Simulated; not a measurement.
## CaGeS3 (model cell, started as cubic perovskite with Ge in the octahedra): a soft mode frozen in

Which phase does CaGeS3 (model cell, started as cubic perovskite with Ge in the octahedra) fall into along its unstable mode, and how much energy does it gain?

Main program and level: unnamed code; DFT PBEsol, scalar-relativistic, plane waves, PAW; PAW set soft_1.

The structure was built from a prototype and need not be the compound's stable phase.

**1. Starting point**

It takes space group Pm-3m (No. 221, cubic). The conventional cell has a = 4.701 Å, b = 4.701 Å, c = 4.701 Å, α = 90.00°, β = 90.00°, γ = 90.00°. Nearest to Ca lie 12 S at 3.32 Å. Nearest to Ge lie 6 S at 2.35 Å. Nearest to S lie 2 Ge at 2.35 Å and 4 Ca at 3.32 Å. Farther neighbours and most contacts between anions are not listed.

**2. The dispersion**

The cell comes from relaxations at this level that are not shown. Stability and thermal properties need the whole zone. Linear response on a 4×4×4 q mesh gives force constants as far as a supercell of that size would.

The input, input.yaml:

```yaml
crystal:
  lattice:
    - [4.7007771819, 0.0, 0.0]
    - [0.0, 4.7007771819, 0.0]
    - [0.0, 0.0, 4.7007771819]
  atoms:
    - { symbol: Ca, position: [0.0, 0.0, 0.0] }
    - { symbol: Ge, position: [0.5, 0.5, 0.5] }
    - { symbol: S, position: [0.5, 0.5, 0.0] }
    - { symbol: S, position: [0.5, 0.0, 0.5] }
    - { symbol: S, position: [0.0, 0.5, 0.5] }
kpoints:
  mp_grid: { grid: [8, 8, 8] }
hamiltonian:
  xc: pbesol
  pseudopotentials: { kind: paw, paw: { folder: soft_1 }, xc_functional: pbe }
scf:
  occupations: { method: methfessel_paxton, width: 0.2 }
output:
  eigenvalues: true
phonons:
  method: dfpt
  qmesh: [4, 4, 4]
  temperatures: { t_max: 1000, t_step: 50 }
  qpath:
    path:
      - [[0.0, 0.0, 0.0], [0.0, 0.5, 0.0], [0.5, 0.5, 0.0], [0.0, 0.0, 0.0], [0.5, 0.5, 0.5], [0.0, 0.5, 0.0]]
      - [[0.5, 0.5, 0.5], [0.5, 0.5, 0.0]]
    npoints: 10
```

Command:

```console
$ dft run input.yaml --threads 4 --pin off --max-ram 16384MiB --backend cpu --events-out ev --progress --plain --runs-dir out
```

Numbers of over 12 decimals in the logs are rounded to 6 here.

The log of the run:

```text
Engine: dft, aarch64-unknown-linux-gnu
Pseudopotentials: kind: paw
Pseudopotential: Ca, paw, valence charge 10, recommended cutoff 420 eV (normal), soft_1/Ca.paw
Pseudopotential: Ge, paw, valence charge 14, recommended cutoff 420 eV (normal), soft_1/Ge.paw
Pseudopotential: S, paw, valence charge 6, recommended cutoff 420 eV (normal), soft_1/S.paw
Functional definition: PBEsol
  exchange = pbesol_x
  correlation = pbesol_c
Crystal: 5 atoms, lattice volume = 103.875 Å³
Basis set: ecut = 420 eV, 2007 PW (Γ), exchange–correlation on 64×64×64 points (8 copies of the dense FFT grid, shifted against one another)
Bands: 26, of which v1, the nominal top of the filled ones, is band 21 counted from 1 (20 counted from 0)
Symmetry: 48 space group operations
k-points: 35 of 512
Non-local potential: Ca, projectors of the file, l = 0: 3, l = 1: 2, l = 2: 2
Non-local potential: Ge, projectors of the file, l = 0: 2, l = 1: 2, l = 2: 3, l = 3: 1
Non-local potential: S, projectors of the file, l = 0: 2, l = 1: 2, l = 2: 1
PAW form: soft (Blöchl's): semilocal exchange-correlation on the pseudo side does not see the compensation charge
PAW frozen core: Ca, regenerated for the run's functional, and the local potential with it (the file was generated under x = pbe(κ = 0.804, μ = 0.219515), c = pbe(β = 0.066725))
PAW frozen core: Ge, regenerated for the run's functional, and the local potential with it (the file was generated under x = pbe(κ = 0.804, μ = 0.219515), c = pbe(β = 0.066725))
PAW frozen core: S, regenerated for the run's functional, and the local potential with it (the file was generated under x = pbe(κ = 0.804, μ = 0.219515), c = pbe(β = 0.066725))
PAW one-centre angular grid: Ca, 110 points (default); XC on 64 Gauss nodes
PAW one-centre angular grid: Ge, 590 points (default); XC on 64 Gauss nodes
PAW one-centre angular grid: S, 110 points (default); XC on 64 Gauss nodes
Initial density: superposition of atomic densities (chi_scale 0.1, normalization cell, long waves kept (reshape's long-wave potential 0.01 eV rms))
Initial wavefunctions: pseudopotential atomic-orbital guess
Functional: x = pbesol(κ = 0.804, μ = 0.123457), c = pbesol(β = 0.046)
SCF iter   1: F=—  HF=-8706.219846 eV  |F-HF|=—  |Δ(HF+E_count)|=         —  Δρ=3.86e-2  dr2=2.77e0  ethr=3.10e-3  ⟨swp⟩=8.4  Hψ=4790  notcnv=0
preconditioner: auto → Kerker (q_TF=auto, 2.346 Å⁻¹)  [metal: Δε(μ)=0.013 eV  Ē_g=7.310 eV  σ=0.200 eV  W_gap=0.06  n_scr=26 (ndim 8)  ℏωp=17.8 eV  f_vac=0.000  D(μ)=2.32/eV (n_scr^D=18)]
SCF iter   2: F=—  HF=-8705.569727 eV  |F-HF|=—  |Δ(HF+E_count)|=   6.50e-1  S|Δr|=    0.00e0  Δρ=2.03e-2  dr2=8.42e-1  ethr=3.10e-3  ⟨swp⟩=3.0  Hψ=1998  notcnv=0  defer=19
SCF iter   3: F=—  HF=-8705.312464 eV  |F-HF|=—  |Δ(HF+E_count)|=   2.57e-1  S|Δr|=    0.00e0  Δρ=5.14e-3  dr2=7.56e-2  ethr=2.01e-3  ⟨swp⟩=3.3  Hψ=2300  notcnv=0  defer=19
SCF iter   4: F=—  HF=-8705.290746 eV  |F-HF|=—  |Δ(HF+E_count)|=   2.17e-2  S|Δr|=    0.00e0  Δρ=1.85e-3  dr2=7.30e-3  ethr=1.80e-4  ⟨swp⟩=2.2  Hψ=1855  notcnv=0  defer=18
SCF iter   5: F=—  HF=-8705.287241 eV  |F-HF|=—  |Δ(HF+E_count)|=   3.51e-3  S|Δr|=    0.00e0  Δρ=1.09e-3  dr2=1.96e-3  ethr=1.74e-5  ⟨swp⟩=2.0  Hψ=1561  notcnv=0  defer=18
SCF iter   6: F=—  HF=-8705.286797 eV  |F-HF|=—  |Δ(HF+E_count)|=   4.44e-4  S|Δr|=    0.00e0  Δρ=3.66e-4  dr2=3.10e-4  ethr=4.67e-6  ⟨swp⟩=2.3  Hψ=1543  notcnv=0  defer=17
SCF iter   7: F=—  HF=-8705.286749 eV  |F-HF|=—  |Δ(HF+E_count)|=   4.77e-5  S|Δr|=    0.00e0  Δρ=7.53e-5  dr2=1.26e-5  ethr=7.38e-7  ⟨swp⟩=2.9  Hψ=1643  notcnv=0  defer=17
SCF iter   8: F=—  HF=-8705.286752 eV  |F-HF|=—  |Δ(HF+E_count)|=   2.10e-6  S|Δr|=    0.00e0  Δρ=1.16e-5  dr2=2.60e-7  ethr=3.01e-8  ⟨swp⟩=2.1  Hψ=1390  notcnv=0  defer=17
SCF iter   9: F=—  HF=-8705.286750 eV  |F-HF|=—  |Δ(HF+E_count)|=   1.41e-6  S|Δr|=    0.00e0  Δρ=2.38e-6  dr2=8.99e-9  ethr=6.20e-10  ⟨swp⟩=2.5  Hψ=1659  notcnv=0  defer=17
SCF iter  10: F=—  HF=-8705.286750 eV  |F-HF|=—  |Δ(HF+E_count)|=  5.84e-10  S|Δr|=    0.00e0  Δρ=5.57e-7  dr2=3.81e-10  ethr=2.14e-11  ⟨swp⟩=2.0  Hψ=1595  notcnv=0  defer=17
SCF iter  11: F=—  HF=-8705.286750 eV  |F-HF|=—  |Δ(HF+E_count)|=  1.82e-11  S|Δr|=    0.00e0  Δρ=1.88e-7  dr2=5.01e-11  ethr=1.00e-12  ⟨swp⟩=2.7  Hψ=1480  notcnv=0  defer=17
SCF iter  12: F=-8705.286750 eV  HF=-8705.286750 eV  |F-HF|=0.00e0  |Δ(HF+E_count)|=  3.64e-12  S|Δr|=    0.00e0  Δρ=4.70e-8  dr2=3.37e-12  ethr=1.00e-12  ⟨swp⟩=11.5  Hψ=5292  notcnv=0
SCF 1 converged in 12 iterations: F = -8705.286750 eV  dr2 = 3.37e-12
  greatest PAW one-centre occupation: 0.999 electrons in one spin orbital (limit 2), on the Ge atom at site 1 (counted from 0), in its partial waves of l = 2
Initial density: read from a saved state, or passed on in memory by an earlier SCF of this step, an earlier step, the calling program or the single point that the run made first
iter 1 solved again at ethr=4.76e-7 eV; its pass at ethr=3.10e-3 eV (dr2=2.00e-4 eV) is discarded
SCF iter   1: F=—  HF=-8705.286754 eV  |F-HF|=—  |Δ(HF+E_count)|=         —  Δρ=6.98e-7  dr2=8.34e-10  ethr=4.76e-7  ⟨swp⟩=3.9  Hψ=7384  notcnv=0
eigensolver tolerance schedule: the retry pair's looser diagonalisation over-reported the residual by 239542.62 of it (diagonalisation noise at an unbounded share of the residual, at the tolerance the schedule requests for it); recorded, not acted on — ethr = c·dr2/N_el stays at c = 1.0e-1
preconditioner: auto → Kerker (q_TF=auto, 2.346 Å⁻¹)  [metal: Δε(μ)=0.019 eV  Ē_g=8.677 eV  σ=0.200 eV  W_gap=0.08  n_scr=26 (ndim 8)  ℏωp=17.8 eV  f_vac=0.000  D(μ)=3.04/eV (n_scr^D=18)]
SCF iter   2: F=—  HF=-8705.286750 eV  |F-HF|=—  |Δ(HF+E_count)|=   3.58e-6  S|Δr|=    0.00e0  Δρ=3.79e-7  dr2=2.25e-10  ethr=1.99e-12  ⟨swp⟩=4.8  Hψ=2981  notcnv=0
SCF iter   3: F=—  HF=-8705.286750 eV  |F-HF|=—  |Δ(HF+E_count)|=  5.46e-11  S|Δr|=    0.00e0  Δρ=2.20e-7  dr2=7.14e-11  ethr=1.00e-12  ⟨swp⟩=1.1  Hψ=914  notcnv=0
SCF iter   4: F=—  HF=-8705.286750 eV  |F-HF|=—  |Δ(HF+E_count)|=  1.82e-11  S|Δr|=    0.00e0  Δρ=1.25e-7  dr2=2.35e-11  ethr=1.00e-12  ⟨swp⟩=1.0  Hψ=910  notcnv=0
SCF iter   5: F=-8705.286750 eV  HF=-8705.286750 eV  |F-HF|=3.64e-12  |Δ(HF+E_count)|=  3.64e-12  S|Δr|=    0.00e0  Δρ=4.92e-8  dr2=3.77e-12  ethr=1.00e-12  ⟨swp⟩=4.9  Hψ=2704  notcnv=0
SCF 2 converged in 5 iterations: F = -8705.286750 eV  dr2 = 3.77e-12
phonons: the bands overlap, so this run is a metal and interpolates without the dipole-dipole term. If the crystal is really an insulator or semiconductor, its LO-TO splitting is missing
NSCF: frozen V_eff on 35 k-points
NSCF: frozen V_eff on 125 k-points
DFPT response loops at q = (0, 0, 0) (fractional): preconditioner auto → Kerker (q_TF=auto, 2.346 Å⁻¹) (partly filled bands, converged f_vac=0.000); β = 1.00, the filter's whole step (`scf.mixing.beta` (0.50) is not read by the response loops under this deck's `scf.mixing.preconditioner`; to damp them name `kerker` or `kerker_dos`, under which they read `scf.mixing.beta`, and type it under 1.00, their step now; both keys bind the ground state too); Broyden in place of MSR1
NSCF: frozen V_eff on 400 k-points
DFPT response loops at q = (0, 0, 0.25) (fractional): mixed as the last ones told, above
NSCF: frozen V_eff on 250 k-points
DFPT response loops at q = (0, 0, -0.5) (fractional): mixed as the last ones told, above
NSCF: frozen V_eff on 640 k-points
DFPT response loops at q = (0, 0.25, 0.25) (fractional): mixed as the last ones told, above
NSCF: frozen V_eff on 400 k-points
DFPT response loops at q = (0, 0.25, -0.5) (fractional): mixed as the last ones told, above
NSCF: frozen V_eff on 250 k-points
DFPT response loops at q = (0, -0.5, -0.5) (fractional): mixed as the last ones told, above
NSCF: frozen V_eff on 1024 k-points
DFPT response loops at q = (0.25, 0.25, 0.25) (fractional): mixed as the last ones told, above
NSCF: frozen V_eff on 640 k-points
DFPT response loops at q = (0.25, 0.25, -0.5) (fractional): mixed as the last ones told, above
NSCF: frozen V_eff on 400 k-points
DFPT response loops at q = (0.25, -0.5, -0.5) (fractional): mixed as the last ones told, above
NSCF: frozen V_eff on 250 k-points
DFPT response loops at q = (-0.5, -0.5, -0.5) (fractional): mixed as the last ones told, above
SCF converged after 12 iterations
Stability not checked: this state was not tested for a lower state beside it, because cold or Methfessel-Paxton smearing, or corrected tetrahedra, fill the levels in a way that the test cannot read (fill_not_monotonic; see scf.lower_state_search)
Free energy (F): -8705.286750 eV
Harris-Foulkes:  -8705.286750 eV  (|F-HF|=0.00e0)
Internal energy: -8705.275340 eV  (E = F + TS)
E sigma→0 (E₀):  -8705.283898 eV
Entropy (-TS):   -0.011410 eV (-2.282 meV/atom)
Fermi energy:    7.280752 eV
--- Per-component energies (eV) ---
  E_band       = -292.122245
  E_kinetic    = 662.866519
  E_local      = -3578.759881  (includes V_loc(G=0)·N_el)
  E_nonlocal   = 415.740226
  E_hartree    = 1537.323911
  E_xc         = -462.056574
  E_vxc        = -471.366434  (∫ρ·V_xc dr)
  E_paw        = -4594.083082  (= ΣΔE_a)
  E_vpaw       = -395.250537  (= ΣTr[D̂ρ^β])
  E_aug_tail   = 0.000009  (compensation charges beyond the density's cutoff)
  E_ewald      = -2687.529049
  E_core_change = 1.222580  (= ΣΔE_core)
  E_smearing   = -0.011410  (= −TS)
  E_closure    = 0.000000  (closes the sum)
  Σ components = -8705.286750   (vs F -8705.286750, Δ=0.00e0)
--- Band table (eV; the first three rows and the last of 35) ---
  k-point 0: bands = [... 17 lower, 6.1709, 6.1709, 6.4299, 6.4299, 6.4299, 10.0417, 10.0417, 10.2605, ... 1 higher]
  k-point 1: bands = [... 17 lower, 6.0324, 6.0324, 6.2548, 6.3569, 6.3569, 10.1601, 10.3113, 10.4442, ... 1 higher]
  k-point 2: bands = [... 17 lower, 5.6649, 5.6706, 6.2183, 6.2615, 6.2615, 10.4650, 10.5854, 10.9119, ... 1 higher]
  k-point 34: bands = [... 17 lower, 6.1094, 7.6934, 7.6934, 7.6934, 9.7036, 9.7036, 9.7036, 9.7245, ... 1 higher]
--- Phonons (Γ-DFPT): 4 representative perturbations + reference (Σ response iterations 12) ---
  ASR residual: 1.023e-5 → 0.000e0 eV/Å²; symmetrization residual: 7.831e-6 eV/Å²
  ASR residual per site (eV/Å²): 1.50e-6 6.16e-6 1.02e-5 1.02e-5 1.02e-5
  Γ frequencies (cm⁻¹): -127.68 -127.68 -127.68 -92.75 -92.75 -92.75 -15.79 -15.79 -15.79 0.00 0.00 0.00 317.78 317.78 317.78
--- Phonons (arbitrary-q DFPT): 10 irreducible q on the 4×4×4 mesh ---
  q = [0.0000, 0.0000, 0.0000] (star 1, of the zone-centre solve; hermiticity 1.61e-6, symmetrization 4.53e-12): -127.68 -127.68 -127.68 -92.75 -92.75 -92.75 -15.79 -15.79 -15.79 -0.00 0.00 0.00 317.78 317.78 317.78
  q = [0.0000, 0.0000, 0.2500] (star 6, 9 solved perturbations in 1560 linear systems a pass and spin channel, the states on 200 of 512 k-point pairs; hermiticity 1.23e-6, symmetrization 2.78e-12): -140.31 -121.85 -121.85 -118.70 -96.69 -96.69 -24.31 -20.05 -20.05 41.26 41.26 133.82 283.74 317.47 317.47
  q = [0.0000, 0.0000, -0.5000] (star 3, 9 solved perturbations in 975 linear systems a pass and spin channel, the states on 125 of 512 k-point pairs; hermiticity 1.74e-6, symmetrization 1.83e-8): -143.98 -130.26 -125.00 -125.00 -96.63 -96.63 -33.91 -33.91 12.01 49.48 49.48 200.84 309.26 318.76 318.76
  q = [0.0000, 0.2500, 0.2500] (star 12, 9 solved perturbations in 2460 linear systems a pass and spin channel, the states on 320 of 512 k-point pairs; hermiticity 1.16e-6, symmetrization 8.11e-14): -159.82 -134.98 -115.38 -114.70 -99.76 -80.97 -28.05 -25.41 30.79 55.73 139.08 145.02 274.06 310.41 317.03
  q = [0.0000, 0.2500, -0.5000] (star 12, 15 solved perturbations on 200 of 512 k-point pairs; hermiticity 1.48e-6, symmetrization 1.06e-7): -165.42 -155.34 -125.96 -118.94 -96.62 -40.49 -8.39 31.57 60.80 66.20 147.91 205.92 281.68 318.52 326.78
  q = [0.0000, -0.5000, -0.5000] (star 3, 9 solved perturbations in 975 linear systems a pass and spin channel, the states on 125 of 512 k-point pairs; hermiticity 1.03e-6, symmetrization 8.80e-9): -165.51 -165.51 -156.90 -107.41 -107.41 -46.79 55.32 55.32 65.02 105.77 210.65 210.65 274.03 316.23 319.51
  q = [0.2500, 0.2500, 0.2500] (star 8, 4 solved perturbations in 1376 linear systems a pass and spin channel, the states on 512 of 512 k-point pairs; hermiticity 1.14e-6, symmetrization 3.57e-12): -154.55 -154.55 -150.38 -104.51 -104.51 -59.08 -14.92 59.04 59.04 143.91 143.91 154.48 277.53 277.53 340.76
  q = [0.2500, 0.2500, -0.5000] (star 12, 9 solved perturbations in 2460 linear systems a pass and spin channel, the states on 320 of 512 k-point pairs; hermiticity 1.49e-6, symmetrization 5.87e-8): -166.48 -165.85 -149.00 -103.39 -102.11 -69.28 71.96 82.71 85.98 147.92 155.86 210.19 276.98 282.36 354.58
  q = [0.2500, -0.5000, -0.5000] (star 6, 9 solved perturbations in 1560 linear systems a pass and spin channel, the states on 200 of 512 k-point pairs; hermiticity 1.03e-6, symmetrization 3.92e-8): -167.11 -167.11 -161.57 -103.59 -103.59 -80.76 94.97 94.97 110.30 155.29 214.71 214.71 270.69 273.04 360.33
  q = [-0.5000, -0.5000, -0.5000] (star 1, 4 solved perturbations in 350 linear systems a pass and spin channel, the states on 125 of 512 k-point pairs; hermiticity 7.40e-7, symmetrization 5.10e-9): -166.86 -166.86 -166.86 -101.96 -101.96 -101.96 114.80 114.80 114.80 219.98 219.98 219.98 268.35 268.35 375.92
  sum rule: each row above includes the acoustic sum rule's correction from the zone centre's row sums; it moved no ω² by more than (0.29 cm⁻¹)²
  mesh force constants: q→R imaginary residual 5.80e-19; ASR residual 1.023e-5 → 0.000e0 eV/Å²; symmetrization residual 1.599e-14 eV/Å²
  interpolated dispersion: 62 rows × 15 modes
  density of states and harmonic sums: on the 16×16×16 q-mesh, interpolated from the force constants of a 4×4×4 supercell (no non-analytic term)
  largest difference from the sums on the solved wave vectors: F 7.45e-2 eV, S 9.65e-5 and C_V 2.20e-5 eV/K
  zero-point energy: 0.090775 eV/cell   skipped modes (ω ≤ 0): 1158, of them read as no rigid motion or as one in doubt: 1155 (6.900e0 modes/cell left out, lowest -167.40 cm⁻¹)   left out of the sums: 4.60e-1 of the cell's modes: C_V's classical limit lies that fraction below 3 k_B per atom; for a crystal, a wire or a layer, F and S can be off by more, and a phonons.interpolated_qmesh denser along its periods is the remedy for the sampling
```

Run time: 18 min. Hardware: 4 threads of Arm Neoverse V1, shared host; peak memory 3.1 GiB.

In the SCF lines HF is the Harris–Foulkes energy and dr2 the Hartree energy of the density residual, in eV; the loop may stop once dr2 is under the threshold and the program's other checks hold. Hψ counts applications of the Hamiltonian.

This step gave:

- volume per atom: 20.77 Å³
- gap on the k-mesh: 0 eV
- sum-rule residual before enforcement: 1.02e-5 eV/Å²
- lowest frequency on the path: -167.4 cm⁻¹
- point group: m-3m
- highest frequency on the path or at a solved wavevector: 375.9 cm⁻¹
- highest optical mode at the zone centre (no LO-TO term): 317.8 cm⁻¹
- lowest optical zone-centre mode: -127.7 cm⁻¹
- lowest mode on the q mesh (acoustic modes at Γ apart): -167.1 cm⁻¹

Frequencies (cm⁻¹) solved at each irreducible wavevector; negative means imaginary. Frequencies by wavevector, by row:

| q in reciprocal lattice units | star | mode 1 | mode 2 | mode 3 | mode 4 | mode 13 | mode 14 | mode 15 |
| --- | --- | --- | --- | --- | --- | --- | --- | --- |
| 0 0 0 | 1 | -127.7 | -127.7 | -127.7 | -92.8 | 317.8 | 317.8 | 317.8 |
| 0 0 0.25 | 6 | -140.3 | -121.8 | -121.8 | -118.7 | 283.7 | 317.5 | 317.5 |
| 0 0 -0.5 | 3 | -144 | -130.3 | -125 | -125 | 309.3 | 318.8 | 318.8 |
| 0 0.25 0.25 | 12 | -159.8 | -135 | -115.4 | -114.7 | 274.1 | 310.4 | 317 |
| 0 0.25 -0.5 | 12 | -165.4 | -155.3 | -126 | -118.9 | 281.7 | 318.5 | 326.8 |
| 0 -0.5 -0.5 | 3 | -165.5 | -165.5 | -156.9 | -107.4 | 274 | 316.2 | 319.5 |
| 0.25 0.25 0.25 | 8 | -154.6 | -154.6 | -150.4 | -104.5 | 277.5 | 277.5 | 340.8 |
| 0.25 0.25 -0.5 | 12 | -166.5 | -165.8 | -149 | -103.4 | 277 | 282.4 | 354.6 |
| 0.25 -0.5 -0.5 | 6 | -167.1 | -167.1 | -161.6 | -103.6 | 270.7 | 273 | 360.3 |
| -0.5 -0.5 -0.5 | 1 | -166.9 | -166.9 | -166.9 | -102 | 268.4 | 268.4 | 375.9 |

Interpolated from a 4×4×4 q mesh. Phonon branches along the path, in cm⁻¹:

| point | branch 1 | branch 2 | branch 3 | branch 4 | branch 12 | branch 13 | branch 14 | branch 15 |
| --- | --- | --- | --- | --- | --- | --- | --- | --- |
| Γ | -128 | -128 | -128 | -93 | 0 | 318 | 318 | 318 |
| halfway | -140 | -122 | -122 | -119 | 134 | 284 | 318 | 318 |
| X | -144 | -130 | -125 | -125 | 201 | 309 | 319 | 319 |
| halfway | -165 | -155 | -126 | -119 | 206 | 282 | 318 | 327 |
| M | -166 | -166 | -157 | -107 | 211 | 274 | 316 | 320 |
| halfway | -160 | -135 | -115 | -115 | 145 | 274 | 310 | 317 |
| Γ | -128 | -128 | -128 | -93 | 0 | 318 | 318 | 318 |
| halfway | -155 | -155 | -150 | -104 | 154 | 278 | 278 | 341 |
| R | -167 | -167 | -167 | -102 | 220 | 268 | 268 | 376 |
| halfway | -166 | -166 | -149 | -103 | 210 | 277 | 282 | 355 |
| X | -144 | -130 | -125 | -125 | 201 | 309 | 319 | 319 |
| jump to R | -167 | -167 | -167 | -102 | 220 | 268 | 268 | 376 |
| halfway | -167 | -167 | -162 | -104 | 215 | 271 | 273 | 360 |
| M | -166 | -166 | -157 | -107 | 211 | 274 | 316 | 320 |

Symmetry leaves 10 wavevectors to solve. The lowest mode among them, the acoustic zeros apart, lies at q = (0.25, -0.5, -0.5) and is imaginary, 167.1i cm⁻¹, so the energy falls along it.

(Part 1 of 3 ends here.)

[Logs are printed without paths, hosts, clocks, repeated set-up lines and the standing remarks that a program may print on its own settings, such as how far it seeks lower states.]

[Hosts, paths, dates, database ids (printed as entryN), source tags and the programs' standing remarks are cut or masked in the printed files.]
